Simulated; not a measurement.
# Amorphous As2Se3: valence band and core levels

How wide do site differences make the core lines of amorphous As2Se3?

Calculated with an electronic-structure code; DFT, PBEsol, plane-wave PAW, default files, scalar-relativistic.

## 1. The starting structure

The cell holds 30 atoms: 12 As and 18 Se. Cell: a = 9.427 Å, b = 9.427 Å, c = 9.427 Å, α = 90.0°, β = 90.0°, γ = 90.0°. How the cell was made: glass; density 4.6 g/cm³; hottest run set to 1600 K; random start, relaxed, three short dynamics runs, relaxed.

## 2. Relaxing the atoms

Random starting positions are first pushed apart, with loose settings.

The input, input.yaml:

```yaml
crystal:
  lattice:
    - [9.4267787381, 0.0, 0.0]
    - [0.0, 9.4267787381, 0.0]
    - [0.0, 0.0, 9.4267787381]
  atoms:
    - { symbol: As, position: [0.5381643515, 0.3432708698, 0.3690672398] }
    - { symbol: As, position: [0.3744967656, 0.9874449902, 0.6327562726] }
    - { symbol: As, position: [0.6743239305, 0.3299634554, 0.6799176612] }
    - { symbol: As, position: [0.1229723749, 0.051729232, 0.8501913468] }
    - { symbol: As, position: [0.7852109593, 0.048083487, 0.2074392662] }
    - { symbol: As, position: [0.1222823988, 0.1863363187, 0.4972679127] }
    - { symbol: As, position: [0.7594665768, 0.5398572043, 0.1068800786] }
    - { symbol: As, position: [0.8869644908, 0.4541357016, 0.5392471125] }
    - { symbol: As, position: [0.9704891521, 0.2759831364, 0.8947901879] }
    - { symbol: As, position: [0.3618555214, 0.3120410174, 0.8812891944] }
    - { symbol: As, position: [0.692619621, 0.799769674, 0.9736249402] }
    - { symbol: As, position: [0.6312633535, 0.6540000793, 0.5922215684] }
    - { symbol: Se, position: [0.2108286452, 0.449659109, 0.9875383909] }
    - { symbol: Se, position: [0.9092304262, 0.7674444127, 0.5336816651] }
    - { symbol: Se, position: [0.5263196631, 0.19858352, 0.5728201413] }
    - { symbol: Se, position: [0.3136245277, 0.7813993248, 0.8275204226] }
    - { symbol: Se, position: [0.993796309, 0.8349731186, 0.059263361] }
    - { symbol: Se, position: [0.2629831049, 0.9573361407, 0.2082181025] }
    - { symbol: Se, position: [0.8721044824, 0.8852744206, 0.7840334477] }
    - { symbol: Se, position: [0.5584815295, 0.7641263582, 0.2278907228] }
    - { symbol: Se, position: [0.0119718435, 0.3846971665, 0.2381909236] }
    - { symbol: Se, position: [0.6971293876, 0.5375460266, 0.896593835] }
    - { symbol: Se, position: [0.9388792828, 0.0614003061, 0.5267372809] }
    - { symbol: Se, position: [0.1834717959, 0.7263611843, 0.4804130699] }
    - { symbol: Se, position: [0.4068181151, 0.1719382064, 0.1149877032] }
    - { symbol: Se, position: [0.0502774368, 0.3956044411, 0.7055540419] }
    - { symbol: Se, position: [0.8007569894, 0.2327376497, 0.0468598332] }
    - { symbol: Se, position: [0.346549719, 0.5793088767, 0.6494391724] }
    - { symbol: Se, position: [0.3008196212, 0.3557845645, 0.3182157357] }
    - { symbol: Se, position: [0.7972629091, 0.560031614, 0.3458615843] }
kpoints:
  mp_grid: { grid: [1, 1, 1] }
scf:
  occupations: { method: fermi_dirac, width: 0.1 }
  n_extra_bands: 21
hamiltonian:
  xc: pbesol
  pseudopotentials: { kind: paw }
output:
  forces: true
basis:
  ecutwfc: 320
relax:
  f_tol: 0.2
  max_steps: 25
```

The run is started by

```bash
> dft run input.yaml --threads 4 --pin off --max-ram 20480MiB --backend cpu --events-out ev --progress --plain --runs-dir out
```

Numbers of over 12 decimals in the logs are rounded to 6 here.

Output:

```text
Warning: basis.ecutwfc = 320 eV is below the records' recommended 420 eV, and the density's cutoff is lower with it unless basis.ecutrho_ratio is high enough to keep the records' density cutoff: compare with a run at a higher cutoff
scf.n_extra_bands = 21 over 234 filled bands (N_el = 468.0): the run solves 255 bands
Engine: dft, aarch64-unknown-linux-gnu
Pseudopotentials: kind: paw
Pseudopotential: As, paw, valence charge 15, recommended cutoff 420 eV (normal), As.paw
Pseudopotential: Se, paw, valence charge 16, recommended cutoff 420 eV (normal), Se.paw
Functional definition: PBEsol
  exchange = pbesol_x
  correlation = pbesol_c
Crystal: 30 atoms, lattice volume = 837.703 Å³
Basis set: ecut = 320 eV, 11019 PW (Γ), exchange–correlation on 120×120×120 points (8 copies of the dense FFT grid, shifted against one another)
Bands: 255, of which v1, the nominal top of the filled ones, is band 234 counted from 1 (233 counted from 0)
Symmetry: 1 space group operations
Space group: P1 (ITA 1), of the structure as read, at distance tolerance 9.4e-5 Å
k-points: 1
Non-local potential: As, projectors of the file, l = 0: 2, l = 1: 2, l = 2: 3, l = 3: 1
Non-local potential: Se, projectors of the file, l = 0: 2, l = 1: 2, l = 2: 3, l = 3: 1
PAW form: soft (Blöchl's): semilocal exchange-correlation on the pseudo side does not see the compensation charge
PAW frozen core: As, regenerated for the run's functional, and the local potential with it (the file was generated under x = pbe(κ = 0.804, μ = 0.219515), c = pbe(β = 0.066725))
PAW frozen core: Se, regenerated for the run's functional, and the local potential with it (the file was generated under x = pbe(κ = 0.804, μ = 0.219515), c = pbe(β = 0.066725))
PAW one-centre angular grid: As, 590 points (default); XC on 64 Gauss nodes
PAW one-centre angular grid: Se, 590 points (default); XC on 64 Gauss nodes
Initial density: superposition of atomic densities (neutral atoms: chi_scale 0, normalization atom), corrected by the library's trained network
Initial wavefunctions: pseudopotential atomic-orbital guess
Functional: x = pbesol(κ = 0.804, μ = 0.123457), c = pbesol(β = 0.046)
SCF iter   1: F=—  HF=-155371.829645 eV  |F-HF|=—  |Δ(HF+E_count)|=         —  Δρ=6.57e-3  dr2=9.13e-1  ethr=1.77e-3  ⟨swp⟩=5.0  Hψ=898  notcnv=0
preconditioner: auto → LDOS  [metal: Δε(μ)=0.049 eV  Ē_g=7.276 eV  σ=0.100 eV  W_gap=0.12  n_scr=202 (ndim 8)  ℏωp=16.6 eV  f_vac=0.135  D(μ)=21.94/eV (n_scr^D=146)  β→1.0]
SCF iter   2: F=—  HF=-155371.710339 eV  |F-HF|=—  |Δ(HF+E_count)|=   1.19e-1  Δρ=3.21e-3  dr2=1.49e-1  ethr=1.95e-4  ⟨swp⟩=3.0  Hψ=477  notcnv=0
SCF iter   3: F=—  HF=-155371.666227 eV  |F-HF|=—  |Δ(HF+E_count)|=   4.41e-2  Δρ=9.09e-4  dr2=2.17e-2  ethr=3.19e-5  ⟨swp⟩=2.0  Hψ=510  notcnv=0
SCF iter   4: F=—  HF=-155371.662885 eV  |F-HF|=—  |Δ(HF+E_count)|=   3.34e-3  Δρ=3.05e-4  dr2=2.00e-3  ethr=4.64e-6  ⟨swp⟩=2.0  Hψ=400  notcnv=0
SCF iter   5: F=—  HF=-155371.662639 eV  |F-HF|=—  |Δ(HF+E_count)|=   2.46e-4  Δρ=9.81e-5  dr2=2.01e-4  ethr=4.27e-7  ⟨swp⟩=2.0  Hψ=339  notcnv=0
SCF iter   6: F=-155371.662603 eV  HF=-155371.662626 eV  |F-HF|=2.27e-5  |Δ(HF+E_count)|=   1.26e-5  Δρ=3.70e-5  dr2=3.42e-5  ethr=2.14e-8  ⟨swp⟩=3.0  Hψ=915  notcnv=0
SCF 1 converged in 6 iterations: F = -155371.662603 eV  dr2 = 3.42e-5
  greatest PAW one-centre occupation: 1.000 electrons in one spin orbital (limit 2), on the Se atom at site 29 (counted from 0), in its partial waves of l = 2
relax step   1: F+E_penalty+E_count = -155371.66260329 eV  Δ(F+E_penalty+E_count) = +0.000e0 eV  max|allowed force component| = 5.239e0 eV/Å  Δτ_max = 0.0000 Å  (6 SCF iters, dr2 threshold 1.00e-4 eV, accepted)
Initial density: handed on by an earlier stage of this run
Initial wavefunctions: those handed on with the density
iter 1 solved again at ethr=1.45e-4 eV; its pass at ethr=3.10e-3 eV (dr2=6.78e-1 eV) is discarded
SCF iter   1: F=—  HF=-155375.864590 eV  |F-HF|=—  |Δ(HF+E_count)|=         —  Δρ=6.54e-3  dr2=7.06e-1  ethr=1.45e-4  ⟨swp⟩=1.0  Hψ=886  notcnv=0
preconditioner: auto → LDOS  [metal: Δε(μ)=0.100 eV  Ē_g=7.271 eV  σ=0.100 eV  W_gap=0.24  n_scr=202 (ndim 8)  ℏωp=16.6 eV  f_vac=0.126  D(μ)=19.96/eV (n_scr^D=122)  β→1.0]
SCF iter   2: F=—  HF=-155375.790334 eV  |F-HF|=—  |Δ(HF+E_count)|=   7.43e-2  Δρ=3.17e-3  dr2=1.76e-1  ethr=1.45e-4  ⟨swp⟩=2.0  Hψ=463  notcnv=0
SCF iter   3: F=—  HF=-155375.750007 eV  |F-HF|=—  |Δ(HF+E_count)|=   4.03e-2  Δρ=9.03e-4  dr2=2.21e-2  ethr=3.76e-5  ⟨swp⟩=2.0  Hψ=408  notcnv=0
SCF iter   4: F=—  HF=-155375.746747 eV  |F-HF|=—  |Δ(HF+E_count)|=   3.26e-3  Δρ=2.44e-4  dr2=1.74e-3  ethr=4.72e-6  ⟨swp⟩=2.0  Hψ=320  notcnv=0
SCF iter   5: F=—  HF=-155375.746552 eV  |F-HF|=—  |Δ(HF+E_count)|=   1.95e-4  Δρ=8.90e-5  dr2=2.17e-4  ethr=3.71e-7  ⟨swp⟩=2.0  Hψ=338  notcnv=0
SCF iter   6: F=-155375.746507 eV  HF=-155375.746531 eV  |F-HF|=2.46e-5  |Δ(HF+E_count)|=   2.10e-5  Δρ=3.24e-5  dr2=2.99e-5  ethr=2.14e-8  ⟨swp⟩=3.0  Hψ=823  notcnv=0
SCF 2 converged in 6 iterations: F = -155375.746507 eV  dr2 = 2.99e-5
relax step   2: F+E_penalty+E_count = -155375.74650677 eV  Δ(F+E_penalty+E_count) = -4.084e0 eV  max|allowed force component| = 2.356e0 eV/Å  Δτ_max = 0.1946 Å  (6 SCF iters, dr2 threshold 1.00e-4 eV, accepted)
SCF iter   1: F=—  HF=-155378.646553 eV  |F-HF|=—  |Δ(HF+E_count)|=         —  Δρ=5.88e-3  dr2=4.15e-1  ethr=1.71e-3  ⟨swp⟩=4.0  Hψ=576  notcnv=0
preconditioner: auto → LDOS  [metal: Δε(μ)=0.210 eV  Ē_g=7.332 eV  σ=0.100 eV  W_gap=0.48  n_scr=202 (ndim 8)  ℏωp=16.6 eV  f_vac=0.128  D(μ)=16.07/eV (n_scr^D=80)  β→1.0]
SCF iter   2: F=—  HF=-155378.602747 eV  |F-HF|=—  |Δ(HF+E_count)|=   4.38e-2  Δρ=3.30e-3  dr2=2.06e-1  ethr=8.87e-5  ⟨swp⟩=2.0  Hψ=547  notcnv=0
SCF iter   3: F=—  HF=-155378.550458 eV  |F-HF|=—  |Δ(HF+E_count)|=   5.23e-2  Δρ=6.58e-4  dr2=1.22e-2  ethr=4.40e-5  ⟨swp⟩=2.0  Hψ=473  notcnv=0
SCF iter   4: F=—  HF=-155378.549118 eV  |F-HF|=—  |Δ(HF+E_count)|=   1.34e-3  Δρ=1.85e-4  dr2=6.64e-4  ethr=2.61e-6  ⟨swp⟩=2.0  Hψ=333  notcnv=0
SCF iter   5: F=-155378.548973 eV  HF=-155378.549043 eV  |F-HF|=7.03e-5  |Δ(HF+E_count)|=   7.48e-5  Δρ=6.51e-5  dr2=9.65e-5  ethr=2.14e-8  ⟨swp⟩=3.0  Hψ=966  notcnv=0
SCF 3 converged in 5 iterations: F = -155378.548973 eV  dr2 = 9.65e-5
relax step   3: F+E_penalty+E_count = -155378.54897298 eV  Δ(F+E_penalty+E_count) = -2.802e0 eV  max|allowed force component| = 1.423e0 eV/Å  Δτ_max = 0.1998 Å  (5 SCF iters, dr2 threshold 1.00e-4 eV, accepted)
[... from here on, the SCF cycles and remarks between the steps are left out ...]
[...]
relax step  19: F+E_penalty+E_count = -155389.46951585 eV  Δ(F+E_penalty+E_count) = -1.768e-1 eV  max|allowed force component| = 2.750e-1 eV/Å  Δτ_max = 0.1930 Å  (7 SCF iters, dr2 threshold 4.54e-5 eV, accepted)
relax step  20: F+E_penalty+E_count = -155389.59485517 eV  Δ(F+E_penalty+E_count) = -1.253e-1 eV  max|allowed force component| = 3.033e-1 eV/Å  Δτ_max = 0.1797 Å  (6 SCF iters, dr2 threshold 4.27e-5 eV, accepted)
relax step  21: F+E_penalty+E_count = -155389.71879071 eV  Δ(F+E_penalty+E_count) = -1.239e-1 eV  max|allowed force component| = 1.895e-1 eV/Å  Δτ_max = 0.1319 Å  (6 SCF iters, dr2 threshold 5.20e-5 eV, accepted)
relax step  22: F+E_penalty+E_count = -155389.71880539 eV  Δ(F+E_penalty+E_count) = -1.468e-5 eV  max|allowed force component| = 1.886e-1 eV/Å  Δτ_max = 0.0000 Å  (5 SCF iters, accepted)
relax step  23: F+E_penalty+E_count = -155389.83344477 eV  Δ(F+E_penalty+E_count) = -1.146e-1 eV  max|allowed force component| = 2.459e-1 eV/Å  Δτ_max = 0.1940 Å  (10 SCF iters, accepted)
relax step  24: F+E_penalty+E_count = -155389.89050574 eV  Δ(F+E_penalty+E_count) = -5.706e-2 eV  max|allowed force component| = 2.026e-1 eV/Å  Δτ_max = 0.0884 Å  (5 SCF iters, dr2 threshold 5.99e-5 eV, accepted)
SCF iter   1: F=—  HF=-155389.957201 eV  |F-HF|=—  |Δ(HF+E_count)|=         —  Δρ=3.47e-3  dr2=9.09e-2  ethr=1.74e-4  ⟨swp⟩=4.0  Hψ=500  notcnv=0
preconditioner: auto → Resta (q_TF=auto, 2.476 Å⁻¹)  ε∞=5.3  [insulator: Δε(μ)=0.639 eV  Ē_g=8.038 eV  σ=0.100 eV  W_gap=0.92  n_scr=202 (ndim 8)  ℏωp=16.6 eV  f_vac=0.154  D(μ)=1.71/eV (n_scr^D=0)  ε∞_Penn≈5.3]
SCF iter   2: F=—  HF=-155389.939629 eV  |F-HF|=—  |Δ(HF+E_count)|=   1.76e-2  Δρ=1.76e-3  dr2=1.77e-2  ethr=1.94e-5  ⟨swp⟩=1.0  Hψ=312  notcnv=0
SCF iter   3: F=—  HF=-155389.936737 eV  |F-HF|=—  |Δ(HF+E_count)|=   2.89e-3  Δρ=4.16e-4  dr2=2.25e-3  ethr=3.78e-6  ⟨swp⟩=2.0  Hψ=475  notcnv=0
SCF iter   4: F=—  HF=-155389.936589 eV  |F-HF|=—  |Δ(HF+E_count)|=   1.48e-4  Δρ=1.52e-4  dr2=2.39e-4  ethr=4.80e-7  ⟨swp⟩=2.0  Hψ=428  notcnv=0
SCF iter   5: F=—  HF=-155389.936639 eV  |F-HF|=—  |Δ(HF+E_count)|=   4.94e-5  Δρ=4.87e-5  dr2=4.75e-5  ethr=5.10e-8  ⟨swp⟩=2.0  Hψ=469  notcnv=0
SCF iter   6: F=—  HF=-155389.937114 eV  |F-HF|=—  |Δ(HF+E_count)|=   4.76e-4  Δρ=2.09e-5  dr2=8.65e-6  ethr=1.01e-8  ⟨swp⟩=2.0  Hψ=487  notcnv=0
SCF iter   7: F=—  HF=-155389.937120 eV  |F-HF|=—  |Δ(HF+E_count)|=   5.42e-6  Δρ=9.96e-6  dr2=2.41e-6  ethr=1.85e-9  ⟨swp⟩=2.0  Hψ=489  notcnv=0
SCF iter   8: F=—  HF=-155389.937122 eV  |F-HF|=—  |Δ(HF+E_count)|=   1.79e-6  Δρ=4.06e-6  dr2=4.08e-7  ethr=5.15e-10  ⟨swp⟩=2.0  Hψ=471  notcnv=0
SCF iter   9: F=-155389.937122 eV  HF=-155389.937122 eV  |F-HF|=9.89e-8  |Δ(HF+E_count)|=   4.45e-7  Δρ=2.03e-6  dr2=9.76e-8  ethr=2.14e-11  ⟨swp⟩=5.0  Hψ=961  notcnv=0
SCF 25 converged in 9 iterations: F = -155389.937122 eV  dr2 = 9.76e-8
relax step  25: F+E_penalty+E_count = -155389.93712224 eV  Δ(F+E_penalty+E_count) = -4.662e-2 eV  max|allowed force component| = 1.708e-1 eV/Å  Δτ_max = 0.0886 Å  (9 SCF iters, accepted)
SCF converged after 9 iterations
Free energy (F): -155389.937122 eV
Harris-Foulkes:  -155389.937122 eV  (|F-HF|=9.89e-8)
Internal energy: -155389.857328 eV  (E = F + TS)
E sigma→0 (E₀):  -155389.897225 eV
Entropy (-TS):   -0.079794 eV (-2.660 meV/atom)
Fermi energy:    6.817618 eV
--- Per-component energies (eV) ---
  E_band       = -10942.670403
  E_kinetic    = 3325.780997
  E_local      = -76928.479601  (includes V_loc(G=0)·N_el)
  E_nonlocal   = -18656.095096
  E_hartree    = 38674.031433
  E_xc         = -2786.239800
  E_vxc        = -2691.050876  (∫ρ·V_xc dr)
  E_paw        = -55149.920879  (= ΣΔE_a)
  E_vpaw       = 6659.078771  (= ΣTr[D̂ρ^β])
  E_aug_tail   = 0.022673  (compensation charges beyond the density's cutoff)
  E_ewald      = -43898.706308
  E_core_change = 29.749252  (= ΣΔE_core)
  E_smearing   = -0.079794  (= −TS)
  E_closure    = -0.000000  (closes the sum)
  Σ components = -155389.937122   (vs F -155389.937122, Δ=0.00e0)
--- Forces (eV/Å), atoms counted from 1 ---
  atom   1  As    -0.00708792     0.06355677    -0.03281416
  atom   2  As    -0.06522576    -0.00362769    -0.01882666
  atom   3  As     0.08361461    -0.04377219     0.07223454
  atom   4  As    -0.03978350    -0.05664165    -0.03526332
  atom   5  As     0.10524565    -0.01568557    -0.03024814
  atom   6  As    -0.02534224    -0.03631458     0.02613778
  atom   7  As     0.02132097     0.09371594    -0.04713928
  atom   8  As     0.06040326    -0.07413317     0.03029368
  atom   9  As     0.03778834     0.00705852     0.04323791
  atom  10  As     0.03498862    -0.01056199    -0.07522439
  atom  11  As    -0.02303213     0.03649360     0.05045376
  atom  12  As    -0.00782187     0.02943114     0.03390444
  atom  13  Se    -0.04919765    -0.02791642     0.00267286
  atom  14  Se    -0.08018008    -0.09442414    -0.01790122
  atom  15  Se    -0.03715996    -0.02651605     0.02232252
  atom  16  Se    -0.00430214    -0.03069903     0.00168151
  atom  17  Se    -0.02834341     0.09463459    -0.04889953
  atom  18  Se    -0.10595412    -0.10682571    -0.08090463
  atom  19  Se     0.09160234     0.08783921     0.05826342
  atom  20  Se    -0.00706658    -0.01607659    -0.02184310
  atom  21  Se    -0.04714460    -0.04909035     0.02845190
  atom  22  Se    -0.00663221    -0.05698814     0.07657559
  atom  23  Se     0.03714331     0.07410746     0.03869385
  atom  24  Se     0.08975255     0.03680859    -0.02453328
  atom  25  Se     0.02538597     0.06463752     0.08328247
  atom  26  Se    -0.00974907     0.06226710     0.00136601
  atom  27  Se     0.00045579    -0.01811824     0.00631060
  atom  28  Se    -0.10692618     0.07915640    -0.17080954
  atom  29  Se     0.00703795    -0.03099665     0.02973372
  atom  30  Se     0.05619773    -0.03124378    -0.00122172
  max |Σ_I F_I| component: 7.49e-5 eV/Å
--- Relaxed structure (25 steps of the walk, 25 accepted, 0 SCFs on fresh bases) ---
  F+E_penalty+E_count = -155389.93712224 eV   max|allowed force component| = 1.708e-1 eV/Å
  atoms:
    - { symbol: As, position: [0.548437, 0.384102, 0.417200] }
    - { symbol: As, position: [0.280857, 0.941167, 0.581922] }
    - { symbol: As, position: [0.587326, 0.437554, 0.765063] }
    - { symbol: As, position: [0.177003, -0.026194, 0.826980] }
    - { symbol: As, position: [0.794666, 0.171262, 0.228489] }
    - { symbol: As, position: [0.133231, 0.103901, 0.435466] }
    - { symbol: As, position: [0.841735, 0.524119, 0.054376] }
    - { symbol: As, position: [0.902603, 0.366010, 0.524540] }
    - { symbol: As, position: [1.055515, 0.227741, 0.795597] }
    - { symbol: As, position: [0.425060, 0.220983, 0.895366] }
    - { symbol: As, position: [0.640688, 0.920921, 1.076427] }
    - { symbol: As, position: [0.539565, 0.616316, 0.537999] }
    - { symbol: Se, position: [0.216071, 0.349062, 0.957267] }
    - { symbol: Se, position: [0.917439, 0.775655, 0.570073] }
    - { symbol: Se, position: [0.483859, 0.195228, 0.597987] }
    - { symbol: Se, position: [0.387235, 0.777911, 0.863771] }
    - { symbol: Se, position: [0.885909, 0.938042, 0.161249] }
    - { symbol: Se, position: [0.285367, 0.967985, 0.188887] }
    - { symbol: Se, position: [0.951747, 0.831578, 0.815956] }
    - { symbol: Se, position: [0.522320, 0.754820, 0.232869] }
    - { symbol: Se, position: [-0.024744, 0.357347, 0.271525] }
    - { symbol: Se, position: [0.676651, 0.646079, 0.900178] }
    - { symbol: Se, position: [0.884622, 0.096577, 0.533249] }
    - { symbol: Se, position: [0.154394, 0.728224, 0.499700] }
    - { symbol: Se, position: [0.457325, 0.142559, 0.179148] }
    - { symbol: Se, position: [0.163772, 0.328256, 0.574416] }
    - { symbol: Se, position: [0.784695, 0.282072, -0.019266] }
    - { symbol: Se, position: [0.362511, 0.571330, 0.731590] }
    - { symbol: Se, position: [0.344642, 0.390231, 0.266812] }
    - { symbol: Se, position: [0.720913, 0.605985, 0.283676] }
```

It took 81 s on 4 threads of Arm Neoverse V1, shared host; peak memory 0.78 GiB; 5 min of CPU time.

Relaxation path (22 of 25):

| step | energy less that of the first step (eV) | largest force component (eV/Å) |
| --- | --- | --- |
| 1 | 0.0000 | 5.2393 |
| 2 | -4.0839 | 2.3560 |
| 3 | -6.8864 | 1.4227 |
| 4 | -9.2573 | 1.1672 |
| 6 | -12.3866 | 1.0470 |
| 7 | -13.3300 | 0.6945 |
| 8 | -14.2603 | 0.5748 |
| 9 | -14.8413 | 0.5191 |
| 10 | -15.2735 | 0.4593 |
| 11 | -15.5603 | 0.4179 |
| 12 | -15.8239 | 0.5183 |
| 14 | -16.6053 | 0.5835 |
| 15 | -16.9505 | 0.3535 |
| 16 | -17.2624 | 0.5496 |
| 17 | -17.4593 | 0.3202 |
| 18 | -17.6302 | 0.3658 |
| 19 | -17.8069 | 0.2750 |
| 20 | -17.9323 | 0.3033 |
| 22 | -18.0562 | 0.1886 |
| 23 | -18.1708 | 0.2459 |
| 24 | -18.2279 | 0.2026 |
| 25 | -18.2745 | 0.1708 |

The atoms that moved most (Å):

| atom | dx | dy | dz | length |
| --- | --- | --- | --- | --- |
| Se26 | 1.070 | -0.635 | -1.236 | 1.754 |
| Se17 | -1.017 | 0.972 | 0.961 | 1.704 |
| As11 | -0.490 | 1.142 | 0.969 | 1.576 |
| As3 | -0.820 | 1.014 | 0.803 | 1.532 |
| As9 | 0.802 | -0.455 | -0.935 | 1.313 |
| As5 | 0.089 | 1.161 | 0.198 | 1.181 |
| As2 | -0.883 | -0.436 | -0.479 | 1.095 |
| As12 | -0.864 | -0.355 | -0.511 | 1.065 |

The relaxed structure:

```cif
data_structure
_symmetry_space_group_name_H-M 'P 1'
_symmetry_Int_Tables_number 1
_cell_length_a 9.4268
_cell_length_b 9.4268
_cell_length_c 9.4268
_cell_angle_alpha 90.000
_cell_angle_beta 90.000
_cell_angle_gamma 90.000
_cell_volume 837.70
loop_
_atom_site_label
_atom_site_type_symbol
_atom_site_fract_x
_atom_site_fract_y
_atom_site_fract_z
_atom_site_occupancy
As1 As 0.54844 0.38410 0.41720 1
As2 As 0.28086 0.94117 0.58192 1
As3 As 0.58733 0.43755 0.76506 1
As4 As 0.17700 0.97381 0.82698 1
As5 As 0.79467 0.17126 0.22849 1
As6 As 0.13323 0.10390 0.43547 1
As7 As 0.84173 0.52412 0.05438 1
As8 As 0.90260 0.36601 0.52454 1
As9 As 0.05552 0.22774 0.79560 1
As10 As 0.42506 0.22098 0.89537 1
As11 As 0.64069 0.92092 0.07643 1
As12 As 0.53957 0.61632 0.53800 1
Se13 Se 0.21607 0.34906 0.95727 1
Se14 Se 0.91744 0.77565 0.57007 1
Se15 Se 0.48386 0.19523 0.59799 1
Se16 Se 0.38724 0.77791 0.86377 1
Se17 Se 0.88591 0.93804 0.16125 1
Se18 Se 0.28537 0.96798 0.18889 1
Se19 Se 0.95175 0.83158 0.81596 1
Se20 Se 0.52232 0.75482 0.23287 1
Se21 Se 0.97526 0.35735 0.27153 1
Se22 Se 0.67665 0.64608 0.90018 1
Se23 Se 0.88462 0.09658 0.53325 1
Se24 Se 0.15439 0.72822 0.49970 1
Se25 Se 0.45732 0.14256 0.17915 1
Se26 Se 0.16377 0.32826 0.57442 1
Se27 Se 0.78469 0.28207 0.98073 1
Se28 Se 0.36251 0.57133 0.73159 1
Se29 Se 0.34464 0.39023 0.26681 1
Se30 Se 0.72091 0.60598 0.28368 1
```

This step gave:

```yaml
free_energy: -155389.9371 eV
energy_at_zero_smearing: -155389.8972 eV
smearing_term_ts: 0.07979 eV
fermi_energy: 6.818 eV
gap_by_band_count: 0.6362 eV
symmetry_operations: 1
```

The relaxation ends 609 meV an atom lower, with a largest force component of 0.17 eV/Å.

[end of part 1 of 7]

[Logs are printed without paths, hosts, clocks, repeated set-up lines and the standing remarks that a program may print on its own settings, such as how far it seeks lower states.]

[Hosts, paths, dates, database ids (printed as entryN), source tags and the programs' standing remarks are cut or masked in the printed files.]

[Maps of the electrostatic potential energy from the program leave out the sawtooth potential of an applied field or a dipole correction, so their vacuum need not be flat; work functions include it.]
